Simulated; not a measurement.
# Simulated STM of Fe monolayer on Pt(111), started ferromagnetic, part 4 of 4

What would an STM show on Fe monolayer on Pt(111), started ferromagnetic at several biases?

Plane-wave DFT, PBE, built-in PAW (the session's first sound run).

So far, absolute magnetization (μB): step 3 (band densities for the images) 7.10.

## (6) A changed input

This step: plane-wave DFT, PBE, built-in PAW; Tersoff-Hamann images.

A run with a changed input: it repeats the earlier run that gave the images with kpoints.mp_grid.grid from [12, 24, 1] to [3, 6, 1]; its output block differs too.

input.yaml

```yaml
crystal:
  lattice:
    - [5.5437171645, 0.0, 0.0]
    - [1.3859292911, 2.4004999479, 0.0]
    - [0.0, 0.0, 26.012913167]
  atoms:
    - { symbol: Pt, position: [0.33333333, 0.66666667, 0.3267607878] }
    - { symbol: Pt, position: [0.83333333, 0.66666667, 0.3267607878] }
    - { symbol: Pt, position: [0.0, 0.0, 0.4137642326] }
    - { symbol: Pt, position: [0.5, 0.0, 0.4137642326] }
    - { symbol: Pt, position: [0.1663062304, 0.3328305351, 0.5035615524] }
    - { symbol: Pt, position: [0.6663062304, 0.3328305351, 0.5035615524] }
    - { symbol: Pt, position: [0.3321606298, 0.6683710021, 0.5957649384] }
    - { symbol: Pt, position: [0.8321606298, 0.6683710021, 0.5957649384] }
    - { symbol: Fe, position: [-0.0011621875, 0.0015771642, 0.6753638743], spin: 3.0 }
    - { symbol: Fe, position: [0.4988378125, 0.0015771642, 0.6753638743], spin: 3.0 }
magnetization:
  spin_polarized: true
kpoints:
  mp_grid: { grid: [3, 6, 1] }
hamiltonian:
  xc: pbe
scf:
  occupations: { method: fermi_dirac, width: 0.05 }
  convergence: { dr2_threshold: 1.0e-09 }
  n_extra_bands: 22
efield:
  axis: 3
  dipole_correction: true
  ramp_position: 0.97
  ramp_width: 0.06
output:
  band_densities: [{ e_range: [-0.7, 0] }, { e_range: [0, 0.7] }]
  write_potential: true
  write_density: true
  volumetric_format: npy
```

On the command line:

```bash
> dft run input.yaml --threads 4 --pin off --max-ram 12288MiB --backend cpu --events-out ev --progress --plain --runs-dir out
```

Numbers of over 12 decimals in the logs are rounded to 6 here.

The program printed:

```text
[...]
Crystal: 10 atoms, lattice volume = 346.172 Å³
Basis set: ecut = 420 eV, 6807 PW (Γ)
Bands: 110, of which v1, the nominal top of the filled ones, is band 88 counted from 1 (87 counted from 0)
Symmetry: 2 space group operations
k-points: 10 of 18 (time reversal used)
[...]
Starting moments: Σ|m| = 6 μB on 2 of 10 sites
[...]
SCF iter   1: F=—  HF=-109144.806743 eV  |F-HF|=—  |Δ(HF+E_count)|=         —  Δρ=3.71e-2 (↑3.48e-2 ↓3.71e-2)  dr2=7.81e1  dr2_m=1.20e-1  M=5.469 μB ∫|m|=6.069 μB  β_m=1.00  ethr=3.10e-3  p=0.000 e·Å  D=9.33e-7 V/Å  ΔV_dip=-0.00 eV  dr2_dipole=2.19e1  V_vac-E_F(+/−)=4.95/4.95 eV  ⟨swp⟩=7.6  Hψ=9167  notcnv=0  defer=42
[...]
SCF iter  23: F=-109142.538204 eV  HF=-109142.538204 eV  |F-HF|=8.73e-10  |Δ(HF+E_count)|=  1.46e-11  Δρ=1.98e-7 (↑1.22e-7 ↓1.98e-7)  dr2=9.51e-10  dr2_m=2.65e-11  M=6.620 μB ∫|m|=7.119 μB  ethr=1.00e-12  p=0.082 e·Å  D=4.29e-2 V/Å  ΔV_dip=-1.12 eV  dr2_dipole=2.38e-10  V_vac-E_F(+/−)=4.59/5.71 eV  ⟨swp⟩=12.1  Hψ=8890  notcnv=0
SCF 1 converged in 23 iterations: F = -109142.538204 eV  dr2 = 9.51e-10
[...]
SCF converged after 23 iterations
Magnetization: 6.6201 μB (91.3100 up, 84.6900 down)
Absolute magnetization: 7.1252 μB (∫|ρ↑−ρ↓|, with the PAW one-centre terms)
[...]
Per-site moments (μB) at R_I (Å): [(-0.022329, 1.143392), (-0.022329, 1.143392), (-0.007802, 1.143392), (-0.007802, 1.143392), (-0.000104908, 1.143392), (-0.000104908, 1.143392), (0.256498, 1.079430), (0.256498, 1.079430), (3.055230, 1.079430), (3.055230, 1.079430)]
Free energy (F): -109142.538204 eV
[...]
Internal energy: -109142.390788 eV  (E = F + TS)
E sigma→0 (E₀):  -109142.464496 eV
Entropy (-TS):   -0.147416 eV (-14.742 meV/atom)
Fermi energy:    6.393906 eV
Dipole field:    D = 0.042920 V/Å  (p = 0.082108 e·Å, saw-weighted, corrected)
Work function:   Φ+ = 4.5936 eV   Φ− = 5.7101 eV
[...]
--- Band table (eV; the first three rows and the last of 20) ---
  k-point 0 ↑: bands = [... 84 lower, 5.7654, 5.7706, 5.9475, 6.0973, 6.2324, 6.3678, 6.3700, 6.4662, ... 18 higher]
  k-point 1 ↑: bands = [... 84 lower, 5.2344, 5.2987, 5.3412, 5.4845, 5.7751, 5.9100, 6.3680, 6.3946, ... 18 higher]
  k-point 2 ↑: bands = [... 84 lower, 5.4846, 5.7510, 5.8506, 5.9103, 6.0849, 6.2332, 6.3686, 6.4645, ... 18 higher]
  k-point 9 ↓: bands = [... 84 lower, 6.1157, 6.1162, 6.1390, 6.1396, 6.4555, 6.4561, 7.1459, 7.1461, ... 18 higher]
--- Band densities, each state counted as filled ---
  window                                       electrons  max residual (eV)  cut levels
  e_range: [-0.7, 0]                 5.500000 + 6.555556             2.8e-6           0
  e_range: [0, 0.7]                  2.166667 + 3.111111             8.6e-5           0
```

The job ended after 55 s (4 threads of Arm Neoverse V1, shared host; peak memory 1.5 GiB; 3.6 min of CPU time).

```
                                                   quantity  this run  earlier run  difference
                             work function, upper face (eV)     4.594        4.523       0.071
                             work function, lower face (eV)     5.710        5.722      -0.012
                              dipole along the normal (e·Å)   0.08211      0.08818     -0.0061
                                          total moment (μB)     6.620        6.506        0.11
                             decay constant at -0.7 V (Å⁻¹)     1.176        1.195      -0.020
               corrugation at -0.7 V, setpoint from 3 Å (Å)   0.05632      0.08792      -0.032
corrugation at -0.7 V, setpoint from 3 Å, polarised tip (Å)   0.01119      0.03367      -0.022
                             decay constant at +0.7 V (Å⁻¹)     1.038        1.053      -0.015
               corrugation at +0.7 V, setpoint from 3 Å (Å)  0.005939      0.01783      -0.012
```

What moves beyond 0.01 in its unit (for the dipole 0.5 % and 5e-5 e·Å, for corrugations under 0.1 Å a tenth of their size): dipole along the normal (-0.00607 e·Å), work function, upper face (+0.0708 eV), corrugation at -0.7 V, setpoint from 3 Å, polarised tip (-0.0225 Å), total moment (+0.114 μB) and corrugation at +0.7 V, setpoint from 3 Å (-0.0119 Å), among others.

The change shows in the results, which are not taken further.

## (7) Varying the input: kpoints.mp_grid.grid = [15, 30, 1] and accuracy = "medium"

Another changed input: it repeats the earlier run that gave the images with kpoints.mp_grid.grid from [12, 24, 1] to [15, 30, 1] and accuracy to medium; its output block differs too.

input.yaml: that of step 6 with these lines changed.

```diff
@@ -19,3 +19,3 @@
 kpoints:
-  mp_grid: { grid: [3, 6, 1] }
+  mp_grid: { grid: [15, 30, 1] }
 hamiltonian:
@@ -36 +36,2 @@
   volumetric_format: npy
+accuracy: medium
```

The program printed:

```text
[...]
Crystal: 10 atoms, lattice volume = 346.172 Å³
Basis set: ecut = 420 eV, 6807 PW (Γ)
Bands: 110, of which v1, the nominal top of the filled ones, is band 88 counted from 1 (87 counted from 0)
Symmetry: 2 space group operations
k-points: 226 of 450 (time reversal used)
[...]
Starting moments: Σ|m| = 6 μB on 2 of 10 sites
[...]
SCF iter   1: F=—  HF=-109144.458136 eV  |F-HF|=—  |Δ(HF+E_count)|=         —  Δρ=3.78e-2 (↑3.40e-2 ↓3.78e-2)  dr2=8.15e1  dr2_m=1.18e-1  M=5.588 μB ∫|m|=5.941 μB  β_m=1.00  ethr=3.10e-3  p=0.000 e·Å  D=9.33e-7 V/Å  ΔV_dip=-0.00 eV  dr2_dipole=2.36e1  V_vac-E_F(+/−)=4.83/4.83 eV  ⟨swp⟩=7.6  Hψ=206590  notcnv=0  defer=938
[...]
SCF iter  18: F=-109142.235647 eV  HF=-109142.235647 eV  |F-HF|=8.29e-10  |Δ(HF+E_count)|=  1.16e-10  Δρ=8.78e-8 (↑5.84e-8 ↓8.78e-8)  dr2=4.55e-10  dr2_m=4.93e-12  M=6.559 μB ∫|m|=7.104 μB  ethr=1.00e-12  p=0.089 e·Å  D=4.64e-2 V/Å  ΔV_dip=-1.21 eV  dr2_dipole=2.34e-10  V_vac-E_F(+/−)=4.52/5.72 eV  ⟨swp⟩=11.6  Hψ=174863  notcnv=0
SCF 1 converged in 18 iterations: F = -109142.235647 eV  dr2 = 4.55e-10
[...]
WARN: The input density's exchange-correlation potential varies sharply where the density is thin. Do not read a vacuum level from v_tot or v_xc, or from such a field of the output density. On a cell that repeats whose density bears no net charge and no dipole along the vacuum's axis use v_es (v_loc + v_h of the components); under efield.dipole_correction with no amplitude use v_es + v_field, which holds any external [...]
SCF converged after 18 iterations
Magnetization: 6.5593 μB (91.2797 up, 84.7203 down)
Absolute magnetization: 7.1042 μB (∫|ρ↑−ρ↓|, with the PAW one-centre terms)
[...]
Per-site moments (μB) at R_I (Å): [(-0.014597, 1.143392), (-0.014597, 1.143392), (-0.023433, 1.143392), (-0.023433, 1.143392), (0.019674, 1.143392), (0.019674, 1.143392), (0.276160, 1.079430), (0.276160, 1.079430), (3.025093, 1.079430), (3.025093, 1.079430)]
Free energy (F): -109142.235647 eV
[...]
Internal energy: -109142.096174 eV  (E = F + TS)
E sigma→0 (E₀):  -109142.165910 eV
Entropy (-TS):   -0.139474 eV (-13.947 meV/atom)
Fermi energy:    6.428124 eV
Dipole field:    D = 0.046338 V/Å  (p = 0.088647 e·Å, saw-weighted, corrected)
Work function:   Φ+ = 4.5171 eV   Φ− = 5.7225 eV
[...]
--- Band table (eV; the first three rows and the last of 452) ---
  k-point 0 ↑: bands = [... 84 lower, 5.7642, 5.7693, 5.9725, 6.1131, 6.2381, 6.3612, 6.3636, 6.5127, ... 18 higher]
  k-point 1 ↑: bands = [... 84 lower, 5.6047, 5.7659, 6.0054, 6.0762, 6.2020, 6.2512, 6.3642, 6.3927, ... 18 higher]
  k-point 2 ↑: bands = [... 84 lower, 5.4701, 5.6916, 5.7700, 5.8706, 6.0669, 6.1590, 6.3698, 6.3941, ... 18 higher]
  k-point 225 ↓: bands = [... 84 lower, 5.8967, 5.8981, 6.3351, 6.3357, 6.3911, 6.3916, 7.0320, 7.0321, ... 18 higher]
--- Band densities, each state counted as filled ---
  window                                       electrons  max residual (eV)  cut levels
  e_range: [-0.7, 0]                 5.424444 + 6.733333             2.9e-6           0
  e_range: [0, 0.7]                  2.382222 + 3.757778             4.9e-4           0
```

Wall time 17 min (4 threads); peak memory 9.1 GiB; 66 min of CPU time.

This step gave:

```yaml
energy_at_zero_smearing: -109142.1659 eV
total_moment: 6.559 μB
work_function_upper_face: 4.517 eV
work_function_lower_face: 5.722 eV
dipole_along_the_normal: 0.08865 e·Å
decay_constant_at_minus_0p7_v: 1.200 Å⁻¹
decay_constant_at_plus_0p7_v: 1.047 Å⁻¹
step_between_the_vacuum_levels: -1.205 eV
```

Tip height over the top atom over a1 and a2. Constant current at the density 3.063e-04 e/Å^3, sample bias -0.7 V.

Ten even steps from '_' (2.938 Å) to '@' (3.028 Å):
```
____::++##%%%%**==..____::++##%%%%**==..
____::++##@@@@##++::____::++##@@@@##++::
::..::++##@@@@%%**==::..::++##@@@@%%**==
--::--++##@@@@@@##++--::--++##@@@@@@##++
==--==++##@@@@@@%%**==--==++##@@@@@@%%**
**++++**##@@@@@@@@##**++++**##@@@@@@@@##
##******##@@@@@@@@%%##******##@@@@@@@@%%
%%######%%@@@@@@@@@@%%######%%@@@@@@@@@@
%%%%####%%%%@@@@@@@@%%%%####%%%%@@@@@@@@
%%%%%%%%%%%%@@@@@@@@%%%%%%%%%%%%@@@@@@@@
%%%%%%@@%%%%%%%%%%%%%%%%%%@@%%%%%%%%%%%%
%%%%@@@@@@%%%%######%%%%@@@@@@%%%%######
##%%%%@@@@%%##******##%%%%@@@@%%##******
**##%%@@@@%%##**++++**##%%@@@@%%##**++++
==**##@@@@%%##++======**##@@@@%%##++====
--++##%%@@%%**++--::--++##%%@@%%**++--::
::--**##%%%%##++::..::--**##%%%%##++::..
__::++##%%%%##++::____::++##%%%%##++::__
__..==**%%%%##++::____..==**%%%%##++::__
____--**%%%%%%**--______--**%%%%%%**--__
```
Columns: a1 from 0 to 0.95; rows upwards: a2 from 0 to 0.95.

Tip height over the top atom over a1 and a2. Constant current at the density 3.140e-04 e/Å^3, sample bias -0.7 V, tip polarisation 0.4 along the up spin.

Values in Å, 12 rows by 16 columns, each cell a mean:
```
2.979 2.982 2.992 3.002 3.008 3.005 2.996 2.985 2.979 2.982 2.992 3.002 3.008 3.005 2.996 2.985
2.984 2.984 2.991 3.001 3.009 3.008 3.002 2.992 2.984 2.984 2.991 3.001 3.009 3.008 3.002 2.992
2.990 2.988 2.993 3.002 3.010 3.011 3.006 2.999 2.990 2.988 2.993 3.002 3.010 3.011 3.006 2.999
2.998 2.995 2.997 3.002 3.009 3.012 3.010 3.005 2.998 2.995 2.997 3.002 3.009 3.012 3.010 3.005
3.004 3.001 3.001 3.004 3.009 3.011 3.011 3.008 3.004 3.001 3.001 3.004 3.009 3.011 3.011 3.008
3.007 3.005 3.005 3.006 3.008 3.009 3.009 3.008 3.007 3.005 3.005 3.006 3.008 3.009 3.009 3.008
3.006 3.007 3.007 3.007 3.006 3.005 3.005 3.005 3.006 3.007 3.007 3.007 3.006 3.005 3.005 3.005
3.002 3.005 3.008 3.008 3.005 3.002 2.999 2.999 3.002 3.005 3.008 3.008 3.005 3.002 2.999 2.999
2.996 3.001 3.006 3.008 3.005 2.999 2.994 2.992 2.996 3.001 3.006 3.008 3.005 2.999 2.994 2.992
2.988 2.995 3.003 3.007 3.005 2.998 2.990 2.985 2.988 2.995 3.003 3.007 3.005 2.998 2.990 2.985
2.981 2.989 2.999 3.005 3.005 2.998 2.989 2.981 2.981 2.989 2.999 3.005 3.005 2.998 2.989 2.981
2.978 2.984 2.995 3.004 3.006 3.001 2.991 2.981 2.978 2.984 2.995 3.004 3.006 3.001 2.991 2.981
```
Columns: a1 from 0 to 0.95; rows upwards: a2 from 0 to 0.95.

Tip height over the top atom over a1 and a2. Constant current at the density 7.600e-04 e/Å^3, sample bias +0.7 V.

Values in Å, 12 rows by 16 columns, each cell a mean:
```
3.010 3.009 3.005 3.000 2.997 2.998 3.003 3.008 3.010 3.009 3.005 3.000 2.997 2.998 3.003 3.008
3.008 3.008 3.005 3.001 2.997 2.997 3.000 3.005 3.008 3.008 3.005 3.001 2.997 2.997 3.000 3.005
3.005 3.006 3.004 3.001 2.997 2.996 2.998 3.002 3.005 3.006 3.004 3.001 2.997 2.996 2.998 3.002
3.001 3.002 3.002 2.999 2.997 2.995 2.996 2.998 3.001 3.002 3.002 2.999 2.997 2.995 2.996 2.998
2.997 2.998 2.998 2.997 2.997 2.996 2.996 2.997 2.997 2.998 2.998 2.997 2.997 2.996 2.996 2.997
2.996 2.995 2.995 2.995 2.996 2.997 2.997 2.997 2.996 2.995 2.995 2.995 2.996 2.997 2.997 2.997
2.996 2.994 2.993 2.993 2.995 2.998 2.999 2.999 2.996 2.994 2.993 2.993 2.995 2.998 2.999 2.999
2.999 2.995 2.993 2.992 2.996 2.999 3.002 3.002 2.999 2.995 2.993 2.992 2.996 2.999 3.002 3.002
3.003 2.998 2.994 2.992 2.996 3.000 3.004 3.005 3.003 2.998 2.994 2.992 2.996 3.000 3.004 3.005
3.007 3.002 2.997 2.994 2.996 3.001 3.005 3.008 3.007 3.002 2.997 2.994 2.996 3.001 3.005 3.008
3.009 3.005 3.000 2.996 2.996 3.000 3.006 3.009 3.009 3.005 3.000 2.996 2.996 3.000 3.006 3.009
3.011 3.008 3.003 2.998 2.996 3.000 3.005 3.009 3.011 3.008 3.003 2.998 2.996 3.000 3.005 3.009
```
Columns: a1 from 0 to 0.95; rows upwards: a2 from 0 to 0.95.

Tip height over the top atom over a1 and a2. Constant current at the density 6.331e-04 e/Å^3, sample bias +0.7 V, tip polarisation 0.4 along the up spin.

Ten even steps from '_' (2.990 Å) to '@' (3.015 Å):
```
@@@@##++--..::==**%%@@@@##++--..::==**%%
@@@@##++--....--++##@@@@##++--....--++##
%%%%##++--....::==##%%%%##++--....::==##
######++--......--++######++--......--++
******++--......::==******++--......::==
==++++==--........--==++++==--........--
--====----........::--====----........::
::------::..........::------::..........
........................................
........................................
....______..::::::::....______..::::::::
::..______..::------::..______..::------
--..______..::==++==--..______..::==++==
==--..____..--==++++==--..____..--==++++
**==..____..--++**##**==..____..--++**##
##++--..__..--++##%%##++--..__..--++##%%
%%**==..__..--++##@@%%**==..__..--++##@@
@@##++--....--++##@@@@##++--....--++##@@
@@%%**--....::++##@@@@%%**--....::++##@@
@@@@##==::..::==##@@@@@@##==::..::==##@@
```
Columns: a1 from 0 to 0.95; rows upwards: a2 from 0 to 0.95.

```
                                                   quantity  this run  earlier run  difference
                             work function, upper face (eV)     4.517        4.523     -0.0057
                             work function, lower face (eV)     5.722        5.722      7.4e-4
                              dipole along the normal (e·Å)   0.08865      0.08818      4.7e-4
                                          total moment (μB)     6.559        6.506       0.054
                             decay constant at -0.7 V (Å⁻¹)     1.200        1.195      0.0049
               corrugation at -0.7 V, setpoint from 3 Å (Å)   0.09074      0.08792      0.0028
corrugation at -0.7 V, setpoint from 3 Å, polarised tip (Å)   0.03544      0.03367      0.0018
                             decay constant at +0.7 V (Å⁻¹)     1.047        1.053     -0.0056
               corrugation at +0.7 V, setpoint from 3 Å (Å)   0.01917      0.01783      0.0013
```

What moves beyond 0.01 in its unit (for the dipole 0.5 % and 5e-5 e·Å, for corrugations under 0.1 Å a tenth of their size): total moment (+0.0537 μB) and dipole along the normal (+0.000472 e·Å).

## (8) Results

| Property | Result |
| --- | --- |
| work function | 4.52 eV |
| filled states, sample bias -0.2 V, setpoint the mean density at 3 Å | corrugation 0.15 Å, highest over Pt |
| filled states, sample bias -0.2 V, setpoint the mean density at 5 Å | corrugation 0.022 Å, highest over Pt |
| filled states, sample bias -0.7 V, setpoint the mean density at 3 Å | corrugation 0.088 Å, highest over Pt |
| filled states, sample bias -0.7 V, setpoint the mean density at 5 Å | corrugation 0.013 Å, highest over Pt |
| filled states, sample bias -1.5 V, setpoint the mean density at 3 Å | corrugation 0.049 Å, highest 1.6 Å off the nearest upper atom (Fe) |
| filled states, sample bias -1.5 V, setpoint the mean density at 5 Å | corrugation 0.0086 Å, too flat to name a site |
| empty states, sample bias +0.2 V, setpoint the mean density at 3 Å | corrugation 0.026 Å, highest over Pt |
| empty states, sample bias +0.2 V, setpoint the mean density at 5 Å | corrugation 0.0042 Å, too flat to name a site |
| empty states, sample bias +0.7 V, setpoint the mean density at 3 Å | corrugation 0.018 Å, highest over Fe |
| empty states, sample bias +0.7 V, setpoint the mean density at 5 Å | corrugation 0.0016 Å, too flat to name a site |
| empty states, sample bias +1.5 V, setpoint the mean density at 3 Å | corrugation 0.051 Å, highest over Fe |
| empty states, sample bias +1.5 V, setpoint the mean density at 5 Å | corrugation 0.0022 Å, too flat to name a site |

The bright spots lie over Pt or, by bias and height, over a site between the upper atoms in the filled states and over Pt or, by bias and height, over Fe in the empty states, with corrugations from 0.0016 to 0.15 Å. Between 3 and 5 Å the density falls as exp(−2κz) with κ from 1.04 to 1.22 Å⁻¹, so the current drops by a factor of 8.0 to 11 per ångström. A spin-polarised tip changes the corrugation; over all biases run the largest change is from 0.15 to 0.079 Å. The Tersoff-Hamann model takes an s-wave tip and leaves out forces between tip and sample. The in-plane cell was held at the value typed in, not relaxed. The magnetic order is the one reached from the typed start; other orders were not compared. Spin-orbit coupling is left out, which matters for the bands of elements this heavy.

[Logs are printed without paths, hosts, clocks, repeated set-up lines and the standing remarks that a program may print on its own settings, such as how far it seeks lower states.]

[Hosts, paths, dates, database ids (printed as entryN), source tags and the programs' standing remarks are cut or masked in the printed files.]
